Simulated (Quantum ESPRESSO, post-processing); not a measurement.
# 1T-HfS2, 1 layer, stepped through biaxial strain, part 6 of 6

What law, if any, do the results for 1T-HfS2, 1 layer follow against biaxial strain?

Quantum ESPRESSO 7.5; plane-wave DFT, PBE, GBRV ultrasoft pseudopotentials.

So far. Step 7 (Relaxation with pw.x, -3 %): The relaxation lowers the energy by 11 meV an atom. Step 9 (Relaxing the ions, 3 %): The relaxation lowers the energy by 9 meV an atom.

### 11. Relaxation with pw.x, 4 %

m8.relax.in

```
&control
  prefix = 'm8.relax'
  outdir = './out'
  pseudo_dir = './pseudo'
  nstep = 40
  forc_conv_thr = 0.0003
  calculation = 'relax'
  tstress = .true.
/
&system
  ibrav = 0
  nat = 3
  ntyp = 2
  ecutwfc = 50
  ecutrho = 250
  occupations = 'smearing'
  smearing = 'fd'
  degauss = 0.002
/
&electrons
  conv_thr = 1e-09
  mixing_beta = 0.4
  electron_maxstep = 120
  mixing_mode = 'plain'
/
&ions
/
ATOMIC_SPECIES
  S   32.0600  s_pbe_v1.4.uspp.F.UPF
  Hf  178.4900  hf_pbe_v1.uspp.F.UPF
CELL_PARAMETERS angstrom
  3.79993293680000 0.00000000000000 0.00000000000000
  -1.89996646840000 3.29083845584000 0.00000000000000
  0.00000000000000 0.00000000000000 18.21215919100000
ATOMIC_POSITIONS crystal
  S   0.666666666700 0.333333333300 0.420761194600
  Hf  0.000000000000 0.000000000000 0.500000000000
  S   0.333333333300 0.666666666700 0.579238805400
K_POINTS automatic
  12 12 1 0 0 0
```

Command:

```
$ OMP_NUM_THREADS=1 mpirun -n 4 pw.x -nk 4 -in m8.relax.in > m8.relax.out
```

Output:

```text
[banner, memory and clock lines left out]
Program PWSCF v.7.5 starts
[...]
Message from routine setup:
[...]
number of electrons       =        24.00
     number of Kohn-Sham states=           16
     kinetic-energy cutoff     =      50.0000  Ry
     charge density cutoff     =     250.0000  Ry
[...]
number of k points=    19  Fermi-Dirac smearing, width (Ry)=  0.0020
[...]
Dense  grid:   102437 G-vectors     FFT dimensions: (  40,  40, 180)
[...]
negative rho (up, down):  1.196E-01 0.000E+00
     Starting wfcs are   21 randomized atomic wfcs
[...]
negative rho (up, down):  1.158E-01 0.000E+00
[...]
estimated scf accuracy    <       1.17911107 Ry
[...]
negative rho (up, down):  1.154E-01 0.000E+00
[...]
estimated scf accuracy    <       0.22180221 Ry
[...]
negative rho (up, down):  1.162E-01 0.000E+00
[...]
estimated scf accuracy    <       0.02448703 Ry
[...]
negative rho (up, down):  1.173E-01 0.000E+00
[...]
estimated scf accuracy    <       0.00744466 Ry
[...]
negative rho (up, down):  1.174E-01 0.000E+00
[...]
estimated scf accuracy    <       0.00516172 Ry
[...]
negative rho (up, down):  1.177E-01 0.000E+00
[...]
estimated scf accuracy    <       0.00080404 Ry
[...]
negative rho (up, down):  1.178E-01 0.000E+00
[...]
estimated scf accuracy    <       0.00000938 Ry
[...]
negative rho (up, down):  1.178E-01 0.000E+00
[...]
estimated scf accuracy    <       0.00000168 Ry
[...]
negative rho (up, down):  1.178E-01 0.000E+00
[...]
estimated scf accuracy    <       0.00000048 Ry
[...]
negative rho (up, down):  1.178E-01 0.000E+00
[...]
estimated scf accuracy    <       0.00000005 Ry
[...]
negative rho (up, down):  1.178E-01 0.000E+00
[...]
estimated scf accuracy    <          7.8E-09 Ry
[...]
negative rho (up, down):  1.178E-01 0.000E+00
[...]
the Fermi energy is    -1.8613 ev
!    total energy              =    -207.50033107 Ry
     estimated scf accuracy    <          1.4E-10 Ry
     smearing contrib. (-TS)   =      -0.00000000 Ry
     internal energy E=F+TS    =    -207.50033107 Ry
[...]
one-electron contribution =    -594.61132644 Ry
     hartree contribution      =     296.56680596 Ry
     xc contribution           =     -92.45914538 Ry
     ewald contribution        =     183.00333479 Ry
     convergence has been achieved in  12 iterations
     negative rho (up, down):  1.178E-01 0.000E+00
[...]
Total force =     0.037300     Total SCF correction =     0.000013
[...]
negative rho (up, down):  1.178E-01 0.000E+00
[...]
negative rho (up, down):  1.178E-01 0.000E+00
[...]
negative rho (up, down):  1.178E-01 0.000E+00
[...]
estimated scf accuracy    <       0.00009537 Ry
[...]
negative rho (up, down):  1.178E-01 0.000E+00
[...]
estimated scf accuracy    <       0.00002423 Ry
[...]
negative rho (up, down):  1.178E-01 0.000E+00
[...]
estimated scf accuracy    <       0.00000190 Ry
[...]
negative rho (up, down):  1.177E-01 0.000E+00
[...]
estimated scf accuracy    <       0.00000171 Ry
[...]
negative rho (up, down):  1.178E-01 0.000E+00
[...]
estimated scf accuracy    <       0.00000005 Ry
[...]
negative rho (up, down):  1.178E-01 0.000E+00
[...]
estimated scf accuracy    <          1.5E-09 Ry
[...]
negative rho (up, down):  1.178E-01 0.000E+00
[...]
the Fermi energy is    -1.7233 ev
!    total energy              =    -207.50158574 Ry
     estimated scf accuracy    <          2.4E-10 Ry
     smearing contrib. (-TS)   =      -0.00000000 Ry
     internal energy E=F+TS    =    -207.50158574 Ry
[...]
one-electron contribution =    -596.78710582 Ry
     hartree contribution      =     297.66382988 Ry
     xc contribution           =     -92.47411308 Ry
     ewald contribution        =     184.09580328 Ry
     convergence has been achieved in   7 iterations
     negative rho (up, down):  1.178E-01 0.000E+00
[...]
Total force =     0.029956     Total SCF correction =     0.000030
[...]
negative rho (up, down):  1.178E-01 0.000E+00
[...]
WARNING: bfgs curvature condition failed, Theta= 0.996
[...]
negative rho (up, down):  1.177E-01 0.000E+00
[...]
negative rho (up, down):  1.177E-01 0.000E+00
[...]
estimated scf accuracy    <       0.00011748 Ry
[...]
negative rho (up, down):  1.177E-01 0.000E+00
[...]
estimated scf accuracy    <       0.00003020 Ry
[...]
negative rho (up, down):  1.177E-01 0.000E+00
[...]
estimated scf accuracy    <       0.00000230 Ry
[...]
negative rho (up, down):  1.177E-01 0.000E+00
[...]
estimated scf accuracy    <       0.00000217 Ry
[...]
negative rho (up, down):  1.177E-01 0.000E+00
[...]
estimated scf accuracy    <       0.00000006 Ry
[...]
negative rho (up, down):  1.177E-01 0.000E+00
[...]
estimated scf accuracy    <          1.0E-09 Ry
[...]
negative rho (up, down):  1.177E-01 0.000E+00
[...]
estimated scf accuracy    <          1.1E-09 Ry
[...]
negative rho (up, down):  1.177E-01 0.000E+00
[...]
the Fermi energy is    -1.6629 ev
!    total energy              =    -207.50264730 Ry
     estimated scf accuracy    <          4.4E-11 Ry
     smearing contrib. (-TS)   =      -0.00000000 Ry
     internal energy E=F+TS    =    -207.50264730 Ry
[...]
one-electron contribution =    -599.17793276 Ry
     hartree contribution      =     298.86952167 Ry
     xc contribution           =     -92.49067075 Ry
     ewald contribution        =     185.29643455 Ry
     convergence has been achieved in   8 iterations
     negative rho (up, down):  1.177E-01 0.000E+00
[...]
Total force =     0.021777     Total SCF correction =     0.000008
[...]
negative rho (up, down):  1.177E-01 0.000E+00
[...]
negative rho (up, down):  1.177E-01 0.000E+00
[...]
negative rho (up, down):  1.177E-01 0.000E+00
[...]
estimated scf accuracy    <       0.00027191 Ry
[...]
negative rho (up, down):  1.177E-01 0.000E+00
[...]
estimated scf accuracy    <       0.00006620 Ry
[...]
negative rho (up, down):  1.177E-01 0.000E+00
[...]
estimated scf accuracy    <       0.00000549 Ry
[...]
negative rho (up, down):  1.177E-01 0.000E+00
[...]
estimated scf accuracy    <       0.00000529 Ry
[...]
negative rho (up, down):  1.177E-01 0.000E+00
[...]
estimated scf accuracy    <       0.00000017 Ry
[...]
negative rho (up, down):  1.177E-01 0.000E+00
[...]
estimated scf accuracy    <          5.2E-09 Ry
[...]
negative rho (up, down):  1.177E-01 0.000E+00
[...]
estimated scf accuracy    <       0.00000001 Ry
[...]
negative rho (up, down):  1.177E-01 0.000E+00
[...]
the Fermi energy is    -1.5716 ev
!    total energy              =    -207.50360557 Ry
     estimated scf accuracy    <          4.0E-11 Ry
     smearing contrib. (-TS)   =      -0.00000000 Ry
     internal energy E=F+TS    =    -207.50360557 Ry
[...]
one-electron contribution =    -602.75934548 Ry
     hartree contribution      =     300.67648773 Ry
     xc contribution           =     -92.51572472 Ry
     ewald contribution        =     187.09497690 Ry
     convergence has been achieved in   8 iterations
     negative rho (up, down):  1.177E-01 0.000E+00
[...]
Total force =     0.009345     Total SCF correction =     0.000009
[...]
negative rho (up, down):  1.177E-01 0.000E+00
[...]
negative rho (up, down):  1.177E-01 0.000E+00
[...]
negative rho (up, down):  1.177E-01 0.000E+00
[...]
estimated scf accuracy    <       0.00015131 Ry
[...]
negative rho (up, down):  1.177E-01 0.000E+00
[...]
estimated scf accuracy    <       0.00003349 Ry
[...]
negative rho (up, down):  1.177E-01 0.000E+00
[...]
estimated scf accuracy    <       0.00000276 Ry
[...]
negative rho (up, down):  1.177E-01 0.000E+00
[...]
estimated scf accuracy    <       0.00000232 Ry
[...]
negative rho (up, down):  1.177E-01 0.000E+00
[...]
estimated scf accuracy    <       0.00000014 Ry
[...]
negative rho (up, down):  1.177E-01 0.000E+00
[...]
estimated scf accuracy    <          3.6E-09 Ry
[...]
negative rho (up, down):  1.177E-01 0.000E+00
[...]
estimated scf accuracy    <          7.3E-10 Ry
[...]
negative rho (up, down):  1.177E-01 0.000E+00
[...]
estimated scf accuracy    <          2.9E-10 Ry
[...]
negative rho (up, down):  1.177E-01 0.000E+00
[...]
the Fermi energy is    -1.5022 ev
!    total energy              =    -207.50381885 Ry
     estimated scf accuracy    <          5.9E-11 Ry
     smearing contrib. (-TS)   =      -0.00000000 Ry
     internal energy E=F+TS    =    -207.50381885 Ry
[...]
one-electron contribution =    -605.44681547 Ry
     hartree contribution      =     302.03299223 Ry
     xc contribution           =     -92.53471883 Ry
     ewald contribution        =     188.44472322 Ry
     convergence has been achieved in   9 iterations
     negative rho (up, down):  1.177E-01 0.000E+00
[...]
Total force =     0.000132     Total SCF correction =     0.000015
[...]
negative rho (up, down):  1.177E-01 0.000E+00
[...]
negative rho (up, down):  1.177E-01 0.000E+00
[...]
negative rho (up, down):  1.177E-01 0.000E+00
[...]
estimated scf accuracy    <       0.00000002 Ry
[...]
negative rho (up, down):  1.177E-01 0.000E+00
[...]
estimated scf accuracy    <          4.3E-09 Ry
[...]
negative rho (up, down):  1.177E-01 0.000E+00
[...]
estimated scf accuracy    <          4.2E-10 Ry
[...]
negative rho (up, down):  1.177E-01 0.000E+00
[...]
estimated scf accuracy    <          2.5E-10 Ry
[...]
negative rho (up, down):  1.177E-01 0.000E+00
[...]
estimated scf accuracy    <          2.4E-11 Ry
[...]
negative rho (up, down):  1.177E-01 0.000E+00
[...]
the Fermi energy is    -1.5032 ev
!    total energy              =    -207.50381890 Ry
     estimated scf accuracy    <          9.3E-13 Ry
     smearing contrib. (-TS)   =      -0.00000000 Ry
     internal energy E=F+TS    =    -207.50381890 Ry
[...]
one-electron contribution =    -605.40960603 Ry
     hartree contribution      =     302.01423750 Ry
     xc contribution           =     -92.53445410 Ry
     ewald contribution        =     188.42600374 Ry
     convergence has been achieved in   6 iterations
     negative rho (up, down):  1.177E-01 0.000E+00
[...]
Total force =     0.000001     Total SCF correction =     0.000002
[...]
negative rho (up, down):  1.177E-01 0.000E+00
[...]
```

Elapsed: 1.9 min, on 4 MPI ranks of Intel Xeon Platinum 8375C at 2.90GHz (Ice Lake), shared host; peak memory 1 GiB.

Step by step:

| step | energy less that of the first step (eV) | largest force (eV/Å) |
| --- | --- | --- |
| 1 | 0.0000 | 0.6781 |
| 2 | -0.0171 | 0.5446 |
| 3 | -0.0315 | 0.3959 |
| 4 | -0.0446 | 0.1699 |
| 5 | -0.0475 | 0.0024 |
| 6 | -0.0475 | 0.0000 |

The atoms that moved most (Å):

| atom | dx | dy | dz | length |
| --- | --- | --- | --- | --- |
| S1 | 0.000 | 0.000 | 0.069 | 0.069 |
| S3 | 0.000 | 0.000 | -0.069 | 0.069 |

Final coordinates:

```xyz
3
Lattice="3.7999 0.0000 0.0000 -1.9000 3.2908 0.0000 0.0000 0.0000 18.2122" Properties=species:S:1:pos:R:3
S     1.9000    1.0969    7.7324
Hf    0.0000    0.0000    9.1061
S     0.0000    2.1939   10.4798
```

The relaxation lowers the energy by 16 meV an atom.

Numbers from this step:

| Quantity | Value |
| --- | --- |
| free energy | -2823.2333 eV |
| Fermi energy | -1.503 eV |

### 12. Self-consistent run, 4 %

m8.scf.in

```
&control
  prefix = 'm8.scf'
  outdir = './out'
  pseudo_dir = './pseudo'
  calculation = 'scf'
  tprnfor = .true.
/
&system
  ibrav = 0
  nat = 3
  ntyp = 2
  ecutwfc = 40
  ecutrho = 200
  occupations = 'smearing'
  smearing = 'fd'
  degauss = 0.002
  nbnd = 16
/
&electrons
  conv_thr = 1e-09
  mixing_beta = 0.4
  electron_maxstep = 120
  mixing_mode = 'plain'
/
ATOMIC_SPECIES
  S   32.0600  s_pbe_v1.4.uspp.F.UPF
  Hf  178.4900  hf_pbe_v1.uspp.F.UPF
CELL_PARAMETERS angstrom
  3.79993293680000 0.00000000000000 0.00000000000000
  -1.89996646840000 3.29083845584000 0.00000000000000
  0.00000000000000 0.00000000000000 18.21215919100000
ATOMIC_POSITIONS crystal
  S   0.666666666700 0.333333333300 0.424572340400
  Hf  0.000000000000 0.000000000000 0.500000000000
  S   0.333333333300 0.666666666700 0.575427659600
K_POINTS automatic
  12 12 1 0 0 0
```

Command:

```
$ OMP_NUM_THREADS=1 mpirun -n 4 pw.x -nk 4 -in m8.scf.in > m8.scf.out
```

Output:

```text
[banner, memory and clock lines left out]
Program PWSCF v.7.5 starts
[...]
Message from routine setup:
[...]
number of electrons       =        24.00
     number of Kohn-Sham states=           16
     kinetic-energy cutoff     =      40.0000  Ry
     charge density cutoff     =     200.0000  Ry
[...]
number of k points=    19  Fermi-Dirac smearing, width (Ry)=  0.0020
[...]
Dense  grid:    73193 G-vectors     FFT dimensions: (  36,  36, 160)
[...]
negative rho (up, down):  1.169E-01 0.000E+00
     Starting wfcs are   21 randomized atomic wfcs
[...]
negative rho (up, down):  1.127E-01 0.000E+00
[...]
estimated scf accuracy    <       1.19022385 Ry
[...]
negative rho (up, down):  1.121E-01 0.000E+00
[...]
estimated scf accuracy    <       0.20405647 Ry
[...]
negative rho (up, down):  1.128E-01 0.000E+00
[...]
estimated scf accuracy    <       0.02155940 Ry
[...]
negative rho (up, down):  1.137E-01 0.000E+00
[...]
estimated scf accuracy    <       0.00613698 Ry
[...]
negative rho (up, down):  1.137E-01 0.000E+00
[...]
estimated scf accuracy    <       0.00345639 Ry
[...]
negative rho (up, down):  1.140E-01 0.000E+00
[...]
estimated scf accuracy    <       0.00074675 Ry
[...]
negative rho (up, down):  1.140E-01 0.000E+00
[...]
estimated scf accuracy    <       0.00000638 Ry
[...]
negative rho (up, down):  1.140E-01 0.000E+00
[...]
estimated scf accuracy    <       0.00000217 Ry
[...]
negative rho (up, down):  1.140E-01 0.000E+00
[...]
estimated scf accuracy    <       0.00000018 Ry
[...]
negative rho (up, down):  1.140E-01 0.000E+00
[...]
estimated scf accuracy    <       0.00000010 Ry
[...]
negative rho (up, down):  1.140E-01 0.000E+00
[...]
the Fermi energy is    -1.5076 ev
!    total energy              =    -207.50326376 Ry
     estimated scf accuracy    <          6.9E-10 Ry
     smearing contrib. (-TS)   =      -0.00000000 Ry
     internal energy E=F+TS    =    -207.50326376 Ry
[...]
one-electron contribution =    -605.39390490 Ry
     hartree contribution      =     302.00209744 Ry
     xc contribution           =     -92.53746009 Ry
     ewald contribution        =     188.42600378 Ry
     convergence has been achieved in  11 iterations
     negative rho (up, down):  1.140E-01 0.000E+00
[...]
Total force =     0.000049     Total SCF correction =     0.000005
[...]
```

Run time: 17 s. Hardware: 4 MPI ranks; peak memory 0.82 GiB.

This step gave:

```
free energy                          : -2823.2257 eV
Fermi energy                         : -1.508 eV
valence top, on the run's zero       : -2.630 eV
conduction bottom, on the run's zero : -0.8599 eV
gap by band count                    : 1.770 eV
```

### 13. The series side by side

The series in one table, energies over the lowest:

```csv
biaxial strain,energy (eV),gap along the path (eV),upper vacuum level over the valence top of the mesh (eV),lower vacuum level over that top (eV)
-4 %,0.1149,0.8105,6.092,6.092
-3 %,0.0625,0.9601,6.192,6.192
-2 %,0.0264,1.101,6.284,6.284
-1 %,0.0060,1.232,6.37,6.37
0 %,0.0000,1.355,6.447,6.447
1 %,0.0078,1.47,6.517,6.517
2 %,0.0285,1.578,6.579,6.579
3 %,0.0609,1.678,6.635,6.635
4 %,0.1046,1.77,6.684,6.684
```

### 14. Worked from the printed numbers

A parabola through the energies within ±2 % has E = 68.45 eV × ε² +0.060 eV × ε; for the curvature, over A = 11.562 Å² this is 68.45 × 1/11.562 × 16.02 = 95 N/m.

### 15. Outcome

| Item | Value |
| --- | --- |
| C11 + C12 | 95 N/m |
| gap along the path, at -4 % and at 4 % | 0.81, 1.77 eV |
| upper vacuum level over the valence top of the mesh, at -4 % and at 4 % | 6.09, 6.68 eV |
| lower vacuum level over that top, at -4 % and at 4 % | 6.09, 6.68 eV |

The series holds 9 members; C11 + C12: 95 N/m (PBE, GBRV ultrasoft). The energy is lowest near zero strain. From -4 % to 4 % the gap along the path rises from 0.81 to 1.77 eV. From -4 % to 4 % the upper vacuum level over the valence top of the mesh rises from 6.09 to 6.68 eV. From -4 % to 4 % the lower vacuum level over that top rises from 6.09 to 6.68 eV. Semilocal gaps are too small; the 1×1 cell can't ripple over many cells under compression as a free sheet would. No spin-orbit coupling.

[Logs are printed without paths, hosts, clocks, repeated set-up lines and the standing remarks that a program may print on its own settings, such as how far it seeks lower states.]

[Hosts, paths, dates, database ids (printed as entryN), source tags and the programs' standing remarks are cut or masked in the printed files.]

[Maps of the electrostatic potential energy from the unnamed code leave out the sawtooth potential of an applied field or a dipole correction, so their vacuum need not be flat; planar profiles and work functions include it.]
